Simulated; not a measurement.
# Dielectric response of SrGeO3 (001), GeO2 faces films

Wanted: ε of perovskite SrGeO3 (001), GeO2 faces by finite fields on slabs, and the band edges against the vacuum where run.

Method: plane-wave DFT, PBEsol, built-in PAW.

### Step 1. Starting point

The cell holds 13 atoms: 3 Ge, 8 O and 2 Sr. Its edges and angles: a = 3.800 Å, b = 3.800 Å, c = 25.600 Å, α = 90.0°, β = 90.0°, γ = 90.0°. It derives from SrGeO3 (perovskite SrGeO3). Vacuum lies along c.

Structure file:

```cif
data_structure
_symmetry_space_group_name_H-M 'P 1'
_symmetry_Int_Tables_number 1
_cell_length_a 3.8000
_cell_length_b 3.8000
_cell_length_c 25.6000
_cell_angle_alpha 90.000
_cell_angle_beta 90.000
_cell_angle_gamma 90.000
_cell_volume 369.66
loop_
_atom_site_label
_atom_site_type_symbol
_atom_site_fract_x
_atom_site_fract_y
_atom_site_fract_z
_atom_site_occupancy
Ge1 Ge 0.50000 0.50000 0.35156 1
O2 O 0.00000 0.50000 0.35156 1
O3 O 0.50000 0.00000 0.35156 1
Sr4 Sr 0.00000 0.00000 0.42578 1
O5 O 0.50000 0.50000 0.42578 1
Ge6 Ge 0.50000 0.50000 0.50000 1
O7 O 0.00000 0.50000 0.50000 1
O8 O 0.50000 0.00000 0.50000 1
Sr9 Sr 0.00000 0.00000 0.57422 1
O10 O 0.50000 0.50000 0.57422 1
Ge11 Ge 0.50000 0.50000 0.64844 1
O12 O 0.00000 0.50000 0.64844 1
O13 O 0.50000 0.00000 0.64844 1
```

### Step 2. Relaxing the slab, 13 atoms, units 2

The structure is relaxed first, because levels and dipoles at a surface follow the positions of the outer atoms.

input.yaml reads:

```yaml
crystal:
  lattice:
    - [3.8, 0.0, 0.0]
    - [0.0, 3.8, 0.0]
    - [0.0, 0.0, 25.6]
  atoms:
    - { symbol: Ge, position: [0.5, 0.5, 0.3515625] }
    - { symbol: O, position: [0.0, 0.5, 0.3515625] }
    - { symbol: O, position: [0.5, 0.0, 0.3515625] }
    - { symbol: Sr, position: [0.0, 0.0, 0.42578125] }
    - { symbol: O, position: [0.5, 0.5, 0.42578125] }
    - { symbol: Ge, position: [0.5, 0.5, 0.5] }
    - { symbol: O, position: [0.0, 0.5, 0.5] }
    - { symbol: O, position: [0.5, 0.0, 0.5] }
    - { symbol: Sr, position: [0.0, 0.0, 0.57421875] }
    - { symbol: O, position: [0.5, 0.5, 0.57421875] }
    - { symbol: Ge, position: [0.5, 0.5, 0.6484375] }
    - { symbol: O, position: [0.0, 0.5, 0.6484375] }
    - { symbol: O, position: [0.5, 0.0, 0.6484375] }
kpoints:
  mp_grid: { grid: [10, 10, 1] }
hamiltonian:
  xc: pbesol
scf:
  occupations: { method: fermi_dirac, width: 0.03 }
  convergence: { dr2_threshold: 1.0e-09 }
efield:
  axis: 3
  dipole_correction: true
  ramp_position: 0.97
  ramp_width: 0.06
relax:
  f_tol: 0.003
  max_steps: 100
output:
  eigenvalues: true
  write_potential: true
  write_density: true
  volumetric_format: npy
```

Launch:

```sh
dft run input.yaml --threads 4 --pin off --max-ram 12288MiB --backend cpu --events-out ev --progress --plain --runs-dir out
```

Numbers of over 12 decimals in the logs are rounded to 6 here.

The program printed:

```text
Engine: dft, aarch64-unknown-linux-gnu
Pseudopotentials: kind: paw
Pseudopotential: Ge, paw, valence charge 14, recommended cutoff 420 eV (normal), Ge.paw
Pseudopotential: O, paw, valence charge 6, recommended cutoff 420 eV (normal), O.paw
Pseudopotential: Sr, paw, valence charge 10, recommended cutoff 420 eV (normal), Sr.paw
Functional definition: PBEsol
  exchange = pbesol_x
  correlation = pbesol_c
Crystal: 13 atoms, lattice volume = 369.664 Å³
Basis set: ecut = 420 eV, 7229 PW (Γ), exchange–correlation on 54×54×360 points (8 copies of the dense FFT grid, shifted against one another)
Bands: 68, of which v1, the nominal top of the filled ones, is band 55 counted from 1 (54 counted from 0)
Symmetry: 8 space group operations
k-points: 21 of 100
Non-local potential: Ge, projectors of the file, l = 0: 2, l = 1: 2, l = 2: 3, l = 3: 1
Non-local potential: O, projectors of the file, l = 0: 2, l = 1: 2, l = 2: 1
Non-local potential: Sr, projectors of the file, l = 0: 3, l = 1: 2, l = 2: 2
PAW form: soft (Blöchl's): semilocal exchange-correlation on the pseudo side does not see the compensation charge
PAW frozen core: Ge, regenerated for the run's functional, and the local potential with it (the file was generated under x = pbe(κ = 0.804, μ = 0.219515), c = pbe(β = 0.066725))
PAW frozen core: O, regenerated for the run's functional, and the local potential with it (the file was generated under x = pbe(κ = 0.804, μ = 0.219515), c = pbe(β = 0.066725))
PAW frozen core: Sr, regenerated for the run's functional, and the local potential with it (the file was generated under x = pbe(κ = 0.804, μ = 0.219515), c = pbe(β = 0.066725))
PAW one-centre angular grid: Ge, 590 points (default); XC on 64 Gauss nodes
PAW one-centre angular grid: O, 110 points (default); XC on 64 Gauss nodes
PAW one-centre angular grid: Sr, 110 points (default); XC on 64 Gauss nodes
Initial density: superposition of atomic densities (neutral atoms: chi_scale 0, normalization atom), corrected by the library's trained network
Initial wavefunctions: pseudopotential atomic-orbital guess
Functional: x = pbesol(κ = 0.804, μ = 0.123457), c = pbesol(β = 0.046)
SCF iter   1: F=—  HF=-24236.659402 eV  |F-HF|=—  |Δ(HF+E_count)|=         —  Δρ=1.05e-2  dr2=3.57e-1  ethr=1.77e-3  p=-0.000 e·Å  D=-9.25e-14 V/Å  ΔV_dip=0.00 eV  dr2_dipole=1.49e-9  V_vac-E_F(+/−)=5.36/5.36 eV  ⟨swp⟩=11.8  Hψ=8130  notcnv=0  defer=24
efield: sawtooth ramp at fractional position 0.9700 (set: `efield.ramp_position`, or a place that a band, a saddle search or an elastic batch's reference lends), width 0.0600; the density the first Hamiltonian is built on has a dipole p = -0.000 e·Å; the dipole correction subtracts the counter field D = -9.25e-14 V/Å, which shifts the + side's vacuum level by +0.00 eV against the − side's; the planar-averaged density in the ramp window peaks in size at 6.9e-6 e/Å³
preconditioner: auto → LDOS  [metal: Δε(μ)=0.039 eV  Ē_g=19.081 eV  σ=0.030 eV  W_gap=0.29  n_scr=70 (ndim 8)  ℏωp=19.9 eV  f_vac=0.584  D(μ)=2.04/eV (n_scr^D=8)  β→1.0]
SCF iter   2: F=—  HF=-24236.664465 eV  |F-HF|=—  |Δ(HF+E_count)|=   5.06e-3  Δρ=1.19e-2  dr2=3.71e-1  ethr=3.25e-4  p=-0.000 e·Å  D=-5.25e-7 V/Å  ΔV_dip=0.00 eV  dr2_dipole=2.25e-9  V_vac-E_F(+/−)=5.80/5.80 eV  ⟨swp⟩=3.9  Hψ=2767  notcnv=0  defer=152
SCF iter   3: F=—  HF=-24236.566906 eV  |F-HF|=—  |Δ(HF+E_count)|=   9.76e-2  Δρ=1.77e-3  dr2=5.02e-3  ethr=3.25e-4  p=-0.000 e·Å  D=-6.62e-6 V/Å  ΔV_dip=0.00 eV  dr2_dipole=3.82e-9  V_vac-E_F(+/−)=5.63/5.63 eV  ⟨swp⟩=2.8  Hψ=2210  notcnv=0  defer=152
SCF iter   4: F=—  HF=-24236.567392 eV  |F-HF|=—  |Δ(HF+E_count)|=   4.86e-4  Δρ=5.85e-4  dr2=8.52e-4  ethr=4.57e-6  p=-0.000 e·Å  D=-2.36e-6 V/Å  ΔV_dip=0.00 eV  dr2_dipole=3.44e-10  V_vac-E_F(+/−)=5.58/5.58 eV  ⟨swp⟩=2.8  Hψ=2593  notcnv=0  defer=154
SCF iter   5: F=—  HF=-24236.567542 eV  |F-HF|=—  |Δ(HF+E_count)|=   1.50e-4  Δρ=2.53e-4  dr2=2.34e-4  ethr=7.75e-7  p=0.000 e·Å  D=8.20e-7 V/Å  ΔV_dip=-0.00 eV  dr2_dipole=2.80e-11  V_vac-E_F(+/−)=5.59/5.59 eV  ⟨swp⟩=2.1  Hψ=2198  notcnv=0  defer=154
SCF iter   6: F=—  HF=-24236.567543 eV  |F-HF|=—  |Δ(HF+E_count)|=   1.02e-6  Δρ=7.33e-5  dr2=1.55e-5  ethr=2.13e-7  p=0.000 e·Å  D=2.73e-7 V/Å  ΔV_dip=-0.00 eV  dr2_dipole=8.65e-13  V_vac-E_F(+/−)=5.59/5.59 eV  ⟨swp⟩=2.5  Hψ=2104  notcnv=0  defer=154
SCF iter   7: F=—  HF=-24236.567562 eV  |F-HF|=—  |Δ(HF+E_count)|=   1.98e-5  Δρ=1.49e-5  dr2=5.64e-7  ethr=1.41e-8  p=0.000 e·Å  D=1.17e-7 V/Å  ΔV_dip=-0.00 eV  dr2_dipole=3.04e-12  V_vac-E_F(+/−)=5.59/5.59 eV  ⟨swp⟩=2.7  Hψ=2261  notcnv=0  defer=154
SCF iter   8: F=—  HF=-24236.567126 eV  |F-HF|=—  |Δ(HF+E_count)|=   4.37e-4  Δρ=6.49e-6  dr2=1.17e-7  ethr=5.13e-10  p=0.000 e·Å  D=5.32e-9 V/Å  ΔV_dip=-0.00 eV  dr2_dipole=1.14e-12  V_vac-E_F(+/−)=5.59/5.59 eV  ⟨swp⟩=2.6  Hψ=2842  notcnv=0  defer=154
SCF iter   9: F=—  HF=-24236.567127 eV  |F-HF|=—  |Δ(HF+E_count)|=   1.13e-6  Δρ=1.96e-6  dr2=5.70e-9  ethr=1.07e-10  p=-0.000 e·Å  D=-1.26e-8 V/Å  ΔV_dip=0.00 eV  dr2_dipole=5.69e-13  V_vac-E_F(+/−)=5.59/5.59 eV  ⟨swp⟩=2.0  Hψ=2288  notcnv=0  defer=154
iter 10 did not close the SCF: its close was put off until two iterations running show no level that it waits for move by more than its bar (scf_convergence_deferred on its scf_iter line)
SCF iter  10: F=-24236.567127 eV  HF=-24236.567127 eV  |F-HF|=5.71e-9  |Δ(HF+E_count)|=   2.38e-7  Δρ=5.41e-7  dr2=4.12e-10  ethr=1.00e-12  p=-0.000 e·Å  D=-6.52e-9 V/Å  ΔV_dip=0.00 eV  dr2_dipole=3.95e-14  V_vac-E_F(+/−)=5.59/5.59 eV  ⟨swp⟩=23.7  Hψ=12920  notcnv=0
iter 11 did not close the SCF: its close was put off until two iterations running show no level that it waits for move by more than its bar (scf_convergence_deferred on its scf_iter line)
SCF iter  11: F=-24236.567127 eV  HF=-24236.567127 eV  |F-HF|=5.68e-10  |Δ(HF+E_count)|=   5.20e-9  Δρ=2.05e-7  dr2=9.24e-11  ethr=1.00e-12  p=0.000 e·Å  D=6.43e-11 V/Å  ΔV_dip=-0.00 eV  dr2_dipole=1.06e-15  V_vac-E_F(+/−)=5.59/5.59 eV  ⟨swp⟩=9.1  Hψ=9212  notcnv=0
SCF iter  12: F=-24236.567127 eV  HF=-24236.567127 eV  |F-HF|=1.13e-10  |Δ(HF+E_count)|=  5.35e-10  Δρ=4.60e-8  dr2=5.28e-12  ethr=1.00e-12  p=-0.000 e·Å  D=-1.92e-9 V/Å  ΔV_dip=0.00 eV  dr2_dipole=1.23e-16  V_vac-E_F(+/−)=5.59/5.59 eV  ⟨swp⟩=8.7  Hψ=8638  notcnv=0
SCF 1 converged in 12 iterations: F = -24236.567127 eV  dr2 = 5.28e-12
  greatest PAW one-centre occupation: 0.999 electrons in one spin orbital (limit 2), on the Ge atom at site 5 (counted from 0), in its partial waves of l = 2
[...]
relax step   4: F+E_penalty+E_count = -24236.65323462 eV  Δ(F+E_penalty+E_count) = -3.606e-2 eV  max|allowed force component| = 8.617e-2 eV/Å  Δτ_max = 0.0225 Å  (11 SCF iters, accepted)
[...]
relax step   5: F+E_penalty+E_count = -24236.65545705 eV  Δ(F+E_penalty+E_count) = -2.222e-3 eV  max|allowed force component| = 6.276e-2 eV/Å  Δτ_max = 0.0148 Å  (10 SCF iters, accepted)
SCF iter   1: F=—  HF=-24236.656580 eV  |F-HF|=—  |Δ(HF+E_count)|=         —  Δρ=4.29e-4  dr2=6.09e-4  ethr=6.64e-6  p=-0.000 e·Å  D=-6.52e-9 V/Å  ΔV_dip=0.00 eV  dr2_dipole=1.22e-12  V_vac-E_F(+/−)=5.86/5.86 eV  ⟨swp⟩=2.9  Hψ=2702  notcnv=0  defer=154
efield: sawtooth ramp at fractional position 0.9700 (set: `efield.ramp_position`, or a place that a band, a saddle search or an elastic batch's reference lends), width 0.0600; the density the first Hamiltonian is built on has a dipole p = -0.000 e·Å; the dipole correction subtracts the counter field D = -6.52e-9 V/Å, which shifts the + side's vacuum level by +0.00 eV against the − side's; the planar-averaged density in the ramp window peaks in size at 8.0e-6 e/Å³
preconditioner: auto → LDOS  [insulator: Δε(μ)=0.110 eV  Ē_g=19.263 eV  σ=0.030 eV  W_gap=0.60  n_scr=70 (ndim 8)  ℏωp=19.9 eV  f_vac=0.585  D(μ)=1.55/eV (n_scr^D=6)  ε∞_Penn≈2.1  β→1.0]
SCF iter   2: F=—  HF=-24236.656582 eV  |F-HF|=—  |Δ(HF+E_count)|=   2.06e-6  Δρ=3.01e-4  dr2=6.72e-4  ethr=5.54e-7  p=-0.000 e·Å  D=-8.77e-8 V/Å  ΔV_dip=0.00 eV  dr2_dipole=1.29e-12  V_vac-E_F(+/−)=5.88/5.88 eV  ⟨swp⟩=3.0  Hψ=2771  notcnv=0  defer=154
SCF iter   3: F=—  HF=-24236.656406 eV  |F-HF|=—  |Δ(HF+E_count)|=   1.77e-4  Δρ=1.43e-4  dr2=7.49e-5  ethr=5.54e-7  p=-0.000 e·Å  D=-2.39e-8 V/Å  ΔV_dip=0.00 eV  dr2_dipole=1.27e-13  V_vac-E_F(+/−)=5.87/5.87 eV  ⟨swp⟩=2.0  Hψ=2060  notcnv=0  defer=154
SCF iter   4: F=—  HF=-24236.656284 eV  |F-HF|=—  |Δ(HF+E_count)|=   1.22e-4  Δρ=3.76e-5  dr2=5.07e-6  ethr=6.81e-8  p=-0.000 e·Å  D=-1.75e-8 V/Å  ΔV_dip=0.00 eV  dr2_dipole=1.54e-14  V_vac-E_F(+/−)=5.87/5.87 eV  ⟨swp⟩=2.1  Hψ=2034  notcnv=0  defer=154
SCF iter   5: F=—  HF=-24236.655838 eV  |F-HF|=—  |Δ(HF+E_count)|=   4.46e-4  Δρ=6.62e-6  dr2=1.10e-7  ethr=4.61e-9  p=-0.000 e·Å  D=-2.25e-8 V/Å  ΔV_dip=0.00 eV  dr2_dipole=1.30e-13  V_vac-E_F(+/−)=5.87/5.87 eV  ⟨swp⟩=2.9  Hψ=2110  notcnv=0  defer=154
SCF iter   6: F=—  HF=-24236.655838 eV  |F-HF|=—  |Δ(HF+E_count)|=   1.02e-7  Δρ=3.06e-6  dr2=2.73e-8  ethr=1.00e-10  p=-0.000 e·Å  D=-1.35e-8 V/Å  ΔV_dip=0.00 eV  dr2_dipole=7.37e-14  V_vac-E_F(+/−)=5.87/5.87 eV  ⟨swp⟩=3.0  Hψ=2681  notcnv=0  defer=154
SCF iter   7: F=—  HF=-24236.655838 eV  |F-HF|=—  |Δ(HF+E_count)|=   1.86e-8  Δρ=7.17e-7  dr2=1.28e-9  ethr=2.49e-11  p=-0.000 e·Å  D=-5.91e-9 V/Å  ΔV_dip=0.00 eV  dr2_dipole=1.85e-14  V_vac-E_F(+/−)=5.87/5.87 eV  ⟨swp⟩=2.0  Hψ=2218  notcnv=0  defer=154
iter 8 did not close the SCF: its close was put off until two iterations running show no level that it waits for move by more than its bar (scf_convergence_deferred on its scf_iter line)
SCF iter   8: F=-24236.655838 eV  HF=-24236.655838 eV  |F-HF|=8.48e-10  |Δ(HF+E_count)|=   4.25e-9  Δρ=2.26e-7  dr2=1.02e-10  ethr=1.00e-12  p=-0.000 e·Å  D=-1.17e-9 V/Å  ΔV_dip=0.00 eV  dr2_dipole=1.48e-15  V_vac-E_F(+/−)=5.87/5.87 eV  ⟨swp⟩=18.2  Hψ=11179  notcnv=0
SCF iter   9: F=-24236.655838 eV  HF=-24236.655838 eV  |F-HF|=3.20e-10  |Δ(HF+E_count)|=  6.80e-10  Δρ=4.01e-8  dr2=3.91e-12  ethr=1.00e-12  p=-0.000 e·Å  D=-3.06e-10 V/Å  ΔV_dip=0.00 eV  dr2_dipole=9.96e-17  V_vac-E_F(+/−)=5.87/5.87 eV  ⟨swp⟩=8.4  Hψ=8510  notcnv=0
SCF 6 converged in 9 iterations: F = -24236.655838 eV  dr2 = 3.91e-12
relax step   6: F+E_penalty+E_count = -24236.65583779 eV  Δ(F+E_penalty+E_count) = -3.807e-4 eV  max|allowed force component| = 1.894e-3 eV/Å  Δτ_max = 0.0046 Å  (9 SCF iters, accepted)
WARN: The output density's exchange-correlation potential varies sharply where the density is thin. Do not read a vacuum level from v_tot or v_xc, or from such a field of the output density. On a cell that repeats whose density bears no net charge and no dipole along the vacuum's axis use v_es (v_loc + v_h of the components); under efield.dipole_correction with no amplitude use v_es + v_field, which holds any externa [...]
SCF converged after 9 iterations
Free energy (F): -24236.655838 eV
Harris-Foulkes:  -24236.655838 eV  (|F-HF|=3.20e-10)
Internal energy: -24236.651309 eV  (E = F + TS)
E sigma→0 (E₀):  -24236.653573 eV
Entropy (-TS):   -0.004529 eV (-0.348 meV/atom)
Fermi energy:    0.371252 eV
Dipole field:    D = 0.000000 V/Å  (p = 0.000000 e·Å, saw-weighted, corrected)
Work function:   Φ+ = 5.8735 eV   Φ− = 5.8735 eV
Levels:          The Fermi level and band energies are counted from a zero that moves with the ramp; work functions are not
--- Per-component energies (eV) ---
  E_band       = -1451.733540
  E_kinetic    = 2230.942284
  E_local      = -133774.969507  (includes V_loc(G=0)·N_el)
  E_nonlocal   = 2072.475979
  E_hartree    = 65313.572182
  E_xc         = -1150.766973
  E_vxc        = -1266.170749  (∫ρ·V_xc dr)
  E_paw        = -12465.081992  (= ΣΔE_a)
  E_vpaw       = -1341.176316  (= ΣTr[D̂ρ^β])
  E_aug_tail   = 0.020667  (compensation charges beyond the density's cutoff)
  E_efield     = 0.000000  (sawtooth field / dipole correction)
  E_vefield    = 0.000000  (∫n·V_field dr)
  E_ewald      = 53533.851245
  E_core_change = 3.304807  (= ΣΔE_core)
  E_smearing   = -0.004529  (= −TS)
  E_closure    = -0.000000  (closes the sum)
  Σ components = -24236.655838   (vs F -24236.655838, Δ=0.00e0)
--- Forces (eV/Å), atoms counted from 1 ---
  atom   1  Ge     0.00000000    -0.00000000     0.00046130
  atom   2  O      0.00000000    -0.00000000    -0.00019588
  atom   3  O     -0.00000000    -0.00000000    -0.00019588
  atom   4  Sr    -0.00000000     0.00000000    -0.00189362
  atom   5  O      0.00000000    -0.00000000     0.00126802
  atom   6  Ge     0.00000000    -0.00000000     0.00000003
  atom   7  O      0.00000000    -0.00000000     0.00000006
  atom   8  O      0.00000000    -0.00000000     0.00000006
  atom   9  Sr     0.00000000     0.00000000     0.00189364
  atom  10  O     -0.00000000    -0.00000000    -0.00126810
  atom  11  Ge    -0.00000000     0.00000000    -0.00046132
  atom  12  O     -0.00000000     0.00000000     0.00019585
  atom  13  O      0.00000000     0.00000000     0.00019585
  max |Σ_I F_I| component: 2.97e-9 eV/Å
--- Band table (eV; the first three rows and the last of 21) ---
  k-point 0: bands = [... 51 lower, -0.6642, -0.6642, -0.6008, -0.6008, -0.3474, 0.6911, 2.8257, 5.7375, ... 9 higher]
  k-point 1: bands = [... 51 lower, -0.8708, -0.7286, -0.6752, -0.6606, 0.3007, 0.9003, 2.9504, 5.8358, ... 9 higher]
  k-point 2: bands = [... 51 lower, -0.9016, -0.8900, -0.8215, -0.7502, 1.2843, 1.5255, 3.3460, 6.1208, ... 9 higher]
  k-point 20: bands = [... 51 lower, -0.3897, 0.0637, 0.4633, 0.4668, 4.1755, 4.3134, 6.4402, 6.4402, ... 9 higher]
--- Relaxed structure (6 steps of the walk, 6 accepted, 0 SCFs on fresh bases) ---
  F+E_penalty+E_count = -24236.65583779 eV   max|allowed force component| = 1.894e-3 eV/Å
  atoms:
    - { symbol: Ge, position: [0.500000, 0.500000, 0.353490] }
    - { symbol: O, position: [-9.945841603000425e-19, 0.500000, 0.350803] }
    - { symbol: O, position: [0.500000, 0, 0.350803] }
    - { symbol: Sr, position: [-2.9905670429189382e-18, 0, 0.423496] }
    - { symbol: O, position: [0.500000, 0.500000, 0.425573] }
    - { symbol: Ge, position: [0.500000, 0.500000, 0.500000] }
    - { symbol: O, position: [0, 0.500000, 0.500000] }
    - { symbol: O, position: [0.500000, 0, 0.500000] }
    - { symbol: Sr, position: [2.9905668320535787e-18, 0, 0.576504] }
    - { symbol: O, position: [0.500000, 0.500000, 0.574427] }
    - { symbol: Ge, position: [0.500000, 0.500000, 0.646510] }
    - { symbol: O, position: [9.94584579112765e-19, 0.500000, 0.649197] }
    - { symbol: O, position: [0.500000, 0, 0.649197] }
```

The job ended after 2.5 min (4 threads of Arm Neoverse V1, shared host; peak memory 1 GiB).

Relaxation path:

| step | energy less that of the first step (eV) | largest force component (eV/Å) |
| --- | --- | --- |
| 1 | 0.0000 | 1.0198 |
| 2 | -0.0215 | 0.8185 |
| 3 | -0.0500 | 0.9540 |
| 4 | -0.0861 | 0.0862 |
| 5 | -0.0883 | 0.0628 |
| 6 | -0.0887 | 0.0019 |

Forces are held to the 8 operations that the run works with; a distortion that breaks them can't arise in this run.

The atoms that moved most (Å):

| atom | dx | dy | dz | length |
| --- | --- | --- | --- | --- |
| Sr4 | 0.000 | 0.000 | -0.058 | 0.058 |
| Sr9 | 0.000 | 0.000 | 0.058 | 0.058 |
| Ge1 | 0.000 | 0.000 | 0.049 | 0.049 |
| Ge11 | 0.000 | 0.000 | -0.049 | 0.049 |
| O13 | 0.000 | 0.000 | 0.019 | 0.019 |
| O12 | 0.000 | 0.000 | 0.019 | 0.019 |
| O2 | 0.000 | 0.000 | -0.019 | 0.019 |
| O3 | 0.000 | 0.000 | -0.019 | 0.019 |

This step gave:

```
energy at zero smearing   : -24236.6536 eV
work function, upper face : 5.874 eV
dipole along the normal   : 1.95e-8 e·Å
```

Running mean over 3.8 Å of the planar mean; the ramp of the sawtooth is left out. Table of electron's electrostatic potential energy less the Fermi level by z:

| z (Å) | electron's electrostatic potential energy less the Fermi level (eV) |
| --- | --- |
| 3 | 5.87 |
| 4 | 5.87 |
| 5 | 5.87 |
| 6 | 5.77 |
| 7 | 3.64 |
| 8 | 0.227 |
| 9 | -3.62 |
| 10 | -6.81 |
| 11 | -7.20 |
| 12 | -7.06 |
| 13 | -6.69 |
| 14 | -7.18 |
| 15 | -7.14 |
| 16 | -6.23 |
| 17 | -1.42 |
| 18 | 1.14 |
| 19 | 5.11 |
| 20 | 5.85 |
| 21 | 5.87 |
| 22 | 5.87 |

The relaxation took 6 steps and lowered the energy by 0.089 eV; the largest force on the free atoms ends at 0.0019 eV/Å.

The work function of the upper face is 5.87 eV.

[end of part 1 of 4]

[Logs are printed without paths, hosts, clocks, repeated set-up lines and the standing remarks that a program may print on its own settings, such as how far it seeks lower states.]

[Hosts, paths, dates, database ids (printed as entryN), source tags and the programs' standing remarks are cut or masked in the printed files.]

[Maps of the electrostatic potential energy from the program leave out the sawtooth potential of an applied field or a dipole correction, so their vacuum need not be flat; planar profiles and work functions include it.]
